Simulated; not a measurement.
# Phonon-limited resistivity of LuNi2B2C (I4/mmm), part 2 of 3

Wanted: the electron–phonon coupling λ, α²F(ω) and the phonon-limited resistivity of LuNi2B2C (I4/mmm), on meshes from cheap to dear.

DFT PBEsol, scalar-relativistic, plane waves, PAW.

So far. Step 2 (Relaxation): The largest force is now 2.4e-4 eV/Å and the largest stress component 0.029 GPa. Step 3 (Relaxing tightly for phonons): The largest force is now 2.0e-6 eV/Å and the largest stress component 3.9e-4 GPa, small enough for phonons. The relaxed cell has a = 3.428, c = 10.466 Å (conventional setting).

**4. Resistivity: q 4×4×4, k 12×12×12, scattering 16×16×16**

Phonons, couplings and the Boltzmann equation in one run.

File input.yaml:

```yaml
crystal:
  lattice:
    - [-1.7140161661, 1.7140161661, 5.233208164]
    - [1.7140161661, -1.7140161661, 5.233208164]
    - [1.7140161661, 1.7140161661, -5.233208164]
  atoms:
    - { symbol: Lu, position: [0.0, 0.0, 0.0] }
    - { symbol: Ni, position: [0.75, 0.25, 0.5] }
    - { symbol: Ni, position: [0.25, 0.75, 0.5] }
    - { symbol: B, position: [0.3576610214, 0.3576610214, 0.0] }
    - { symbol: B, position: [0.6423389786, 0.6423389786, 0.0] }
    - { symbol: C, position: [0.5, 0.5, 0.0] }
kpoints:
  mp_grid: { grid: [12, 12, 12] }
hamiltonian:
  xc: pbesol
scf:
  occupations: { method: methfessel_paxton, width: 0.2 }
output:
  eigenvalues: true
phonons:
  method: dfpt
  qmesh: [4, 4, 4]
  temperatures: { t_max: 1000, t_step: 50 }
  qpath:
    path:
      - [0.0, 0.0, 0.0]
      - [0.0, 0.0, 0.5]
      - [0.25, 0.25, 0.25]
      - [0.0, 0.5, 0.0]
      - [0.0, 0.0, 0.0]
      - [0.5, 0.5, -0.5]
    npoints: 6
  electrical_resistivity:
    mesh: [16, 16, 16]
    temperatures: [20.0, 50.0, 80.0, 100.0, 150.0, 200.0, 273.0, 300.0, 400.0, 500.0, 600.0, 800.0]
  superconductivity: { mesh: [16, 16, 16] }
```

Launch:

```sh
$ dft run input.yaml --threads 16 --pin off --max-ram 61440MiB --backend cuda --events-out ev --progress --plain --runs-dir out --max-vram 78GiB
```

Numbers of over 12 decimals in the logs are rounded to 6 here.

Log:

```text
[...]
Crystal: 6 atoms, lattice volume = 61.498 Å³
Basis set: ecut = 420 eV, 1193 PW (Γ), exchange–correlation on 80×80×80 points (8 copies of the dense FFT grid, shifted against one another)
Bands: 43, of which v1, the nominal top of the filled ones, is band 36 counted from 1 (35 counted from 0)
Symmetry: 16 space group operations
k-points: 163 of 1728
[...]
SCF iter   1: F=—  HF=-26776.708030 eV  |F-HF|=—  |Δ(HF+E_count)|=         —  Δρ=1.54e-2  dr2=1.10e-1  ethr=1.77e-3  ⟨swp⟩=6.4  Hψ=32041  notcnv=0
[...]
SCF iter   2: F=—  HF=-26776.693162 eV  |F-HF|=—  |Δ(HF+E_count)|=   1.49e-2  S|Δr|=    0.00e0  Δρ=4.28e-3  dr2=1.52e-2  ethr=1.55e-4  ⟨swp⟩=2.0  Hψ=13875  notcnv=0
[...]
SCF iter  13: F=-26776.690174 eV  HF=-26776.690174 eV  |F-HF|=7.28e-12  |Δ(HF+E_count)|=    0.00e0  S|Δr|=    0.00e0  Δρ=7.22e-8  dr2=1.78e-12  ethr=1.00e-12  ⟨swp⟩=13.7  Hψ=54507  notcnv=0
SCF 1 converged in 13 iterations: F = -26776.690174 eV  dr2 = 1.78e-12
[...]
phonons: the bands overlap, so this run is a metal and interpolates without the dipole-dipole term. If the crystal is really an insulator or semiconductor, its LO-TO splitting is missing
[...]
NSCF: frozen V_eff on 163 k-points, pencils in batches of 32, up to order 172
[...]
NSCF: frozen V_eff on 163 k-points
[...]
SCF 2 converged in 13 iterations: F = -26776.690174 eV  dr2 = 1.78e-12
[...]
SCF converged after 13 iterations
[...]
Hall coefficient in a weak field at 50 K (a third of the trace): -2.401e-10 m³/C (as a tensor it moves by 2.4 % between the two finest meshes); by each state's relaxation time: -2.360e-10 m³/C; by a constant relaxation time: -1.745e-10 m³/C
  mean free path at 80 K (of a tensor a third of its trace): 26.6 nm by what each carries, 19.2 by the Fermi surface alone
[...]
the resistivity times a path that all electrons share, by the Fermi surface of the deck's mesh alone (a third of the trace): 9.717e-16 Ω·m²
  not converged in the mesh (λ; λ_tr; the resistivity at 20 K by 10.68 %; the resistivity at 50 K by 10.36 %; the resistivity at 80 K by 11.35 %; the resistivity at 100 K by 11.70 %; the resistivity at 150 K by 11.99 %; the resistivity at 200 K by 11.86 %; the resistivity at 273 K by 11.29 %; the resistivity at 300 K by 11.00 %; the resistivity at 400 K by 9.79 %; the resistivity at 500 K by 8.60 %; the resistivity a [...]
  vibrations of 64 cells: unjudged by the run; compare a larger repeat
  the changes of the potential over all sites missed a rigid shift's by 0.00 % (the site terms' by 0.04 %)
  at the force constants' own smearing the fine mesh and the k-points of their solves give squared frequencies that differ by 4.5 % of the larger at the most, at (0, 0, -0.5)
--- Superconductivity: potentials and phonons of a 4×4×4 supercell ---
           mesh         λ    ħω_log (meV)  μ* declared at (meV)
       16×16×16    0.8732          21.890               36.587
          8×8×8    0.7220          22.193               37.034
          4×4×4    0.5542          21.900               37.336
  λ by the species' shares of the modes' patterns: Lu 0.2264, Ni 0.3632, B 0.1963, C 0.0873
  with the Fermi level up to 163.8 meV (the hardest mode) off, states and modes as they are: density of states 0.8350 to 2.7785 /eV of one spin and cell, λ 0.3804 to 1.1671
  transition temperature on the deck's mesh (K), isotropic and anisotropic, restricted to the Fermi surface (FSR) and over the full bandwidth (FBW), and the last with the density of states resolved in a narrower window:
        μ*   McMillan   Allen–Dynes      iso. FSR      iso. FBW    aniso. FSR    aniso. FBW  narrow window
      0.08     15.756        16.857        15.208        15.699        18.257        19.046         18.908
      0.10     14.095        14.980        13.188        13.517        16.320        16.987         16.893
      0.12     12.484        13.193        11.338        11.485        14.542        15.061         15.023
      0.13     11.700        12.334        10.476        10.527        13.710        14.150         14.140
      0.14     10.932        11.497         9.655         9.610        12.915        13.272         13.294
      0.16      9.449         9.896         8.136         7.902        11.432        11.619         11.704
      0.20      6.730         7.001         5.577         5.016         8.874         8.727          8.934
  isotope coefficients −∂ln Tc/∂ln M under μ* = 0.13, the force constants as they are, of the isotropic transitions restricted to the Fermi surface and over the full bandwidth: Lu 0.100 and 0.103, Ni 0.207 and 0.214, B 0.077 and 0.085, C 0.048 and 0.053
  gaps at the Fermi level over the full bandwidth under μ* = 0.1, 4.247 K: 0.054 to 4.125 meV
[...]
not converged in the mesh (λ, the transition temperature): between neighbouring meshes, the two finest first, λ moves by 17.32 % and 23.23 % and the anisotropic transition temperature over the full bandwidth at μ* = 0.13 by 24.85 % and 44.01 %; converged means that the two finest part by at most 2.00 % and 5.00 %
  vibrations of 64 cells: unjudged by the run; compare a larger repeat
[...]
```

Wall time 7.4 min (1 × NVIDIA GB200 with 16 threads of Arm Neoverse V2, shared host); peak memory 19 GiB; 30 min of CPU time.

This step gave:

```yaml
zero_point_energy: 0.4301 eV/cell
share_of_imaginary_modes_in_the_plain_interpolation_between_solved_wavevectors: 0
highest_frequency_solved_or_plainly_interpolated: 1322 cm⁻¹
debye_temperature_second_moment: 903 K
resistivity_at_300_k: 38.77 μΩ cm, mean of the axes
coupling_constant_lambda: 0.8732
density_of_states_at_the_fermi_level: 1.704 states/eV a spin and cell
log_mean_phonon_energy_omega_log: 21.89 meV
transport_coupling_constant_lambda_tr: 0.8953, 0.8953, 0.888 (xx, yy, zz)
drude_plasma_energy: 4.71, 4.71, 4.636 eV (xx, yy, zz)
resistivity_times_mean_free_path: 9.783, 9.783, 9.584 × 10⁻¹⁶ Ω m² (xx, yy, zz)
second_moment_phonon_energy_omega: 36.59 meV
```

The Eliashberg function α²F has structure finer than the step of the table below, so its rows give means over 5 meV, whole bins alone (the curve runs from 0.64 to 163 meV). Peaks (meV: height): α²F 9.6: 0.258, 13.4: 0.451, 58.2: 0.967, 60.8: 0.57, 105.6: 0.504, 161.9: 0.143; α²F tr 9.6: 0.321, 13.4: 0.435, 58.2: 1.06, 105.6: 0.453, 161.9: 0.229.

Table of Eliashberg function α²F by phonon energy; means over each step:

| phonon energy (meV) | α²F | α²F tr |
| --- | --- | --- |
| 5 | 0.0150 | 0.0163 |
| 10 | 0.176 | 0.193 |
| 15 | 0.310 | 0.309 |
| 20 | 0.186 | 0.169 |
| 25 | 0.176 | 0.166 |
| 30 | 0.125 | 0.118 |
| 35 | 0.0712 | 0.0792 |
| 40 | 0.0330 | 0.0335 |
| 45 | 0.0656 | 0.0587 |
| 50 | 0.118 | 0.119 |
| 55 | 0.362 | 0.412 |
| 60 | 0.562 | 0.599 |
| 65 | 0.0342 | 0.0395 |
| 70 | 0 | 0 |
| 75 | 0 | 0 |
| 80 | 0 | 0 |
| 85 | 0 | 0 |
| 90 | 0 | 0 |
| 95 | 0 | 0 |
| 100 | 0 | 0 |
| 105 | 0.200 | 0.178 |
| 110 | 0.0168 | 0.0105 |
| 115 | 0 | 0 |
| 120 | 0 | 0 |
| 125 | 0 | 0 |
| 130 | 0 | 0 |
| 135 | 0 | 0 |
| 140 | 0 | 0 |
| 145 | 0 | 0 |
| 150 | 0 | 0 |
| 155 | 0 | 0 |
| 160 | 0.0284 | 0.0451 |

Resistivity, by row:

| T (K) | ρ_xx (μΩ cm) | ρ_yy | ρ_zz | ρ by Ziman's lowest order, mean | ρ by relaxation times, mean | within 2 % of the coarser mesh |
| --- | --- | --- | --- | --- | --- | --- |
| 20 | 0.06046 | 0.06046 | 0.06573 | 0.1278 | 0.06539 | no |
| 50 | 1.718 | 1.718 | 1.899 | 2.438 | 1.707 | no |
| 80 | 4.9 | 4.9 | 5.388 | 6.274 | 4.817 | no |
| 100 | 7.381 | 7.381 | 8.07 | 9.19 | 7.245 | no |
| 150 | 14.43 | 14.43 | 15.53 | 17.33 | 14.15 | no |
| 200 | 22.26 | 22.26 | 23.64 | 26.14 | 21.8 | no |
| 273 | 33.96 | 33.96 | 35.6 | 39.21 | 33.2 | no |
| 300 | 38.2 | 38.2 | 39.91 | 44 | 37.32 | no |
| 400 | 53.17 | 53.17 | 55.07 | 61.27 | 51.82 | no |
| 500 | 66.92 | 66.92 | 68.91 | 77.86 | 65.05 | no |
| 600 | 79.62 | 79.62 | 81.6 | 93.89 | 77.16 | no |
| 800 | 102.7 | 102.7 | 104.2 | 124.9 | 98.79 | no |

By its own test the run is not converged in the mesh. λ = 0.873 and 38.8 μΩ cm at 300 K. The run's own test puts 11 % between its two finest meshes on the component of the resistivity at 300 K that moves most, so it is not converged. By the run's own test λ moves by 17 % between its two finest scattering meshes.

(Continued in part 3 of 3.)

[Logs are printed without paths, hosts, clocks, repeated set-up lines and the standing remarks that a program may print on its own settings, such as how far it seeks lower states.]

[Hosts, paths, dates, database ids (printed as entryN), source tags and the programs' standing remarks are cut or masked in the printed files.]
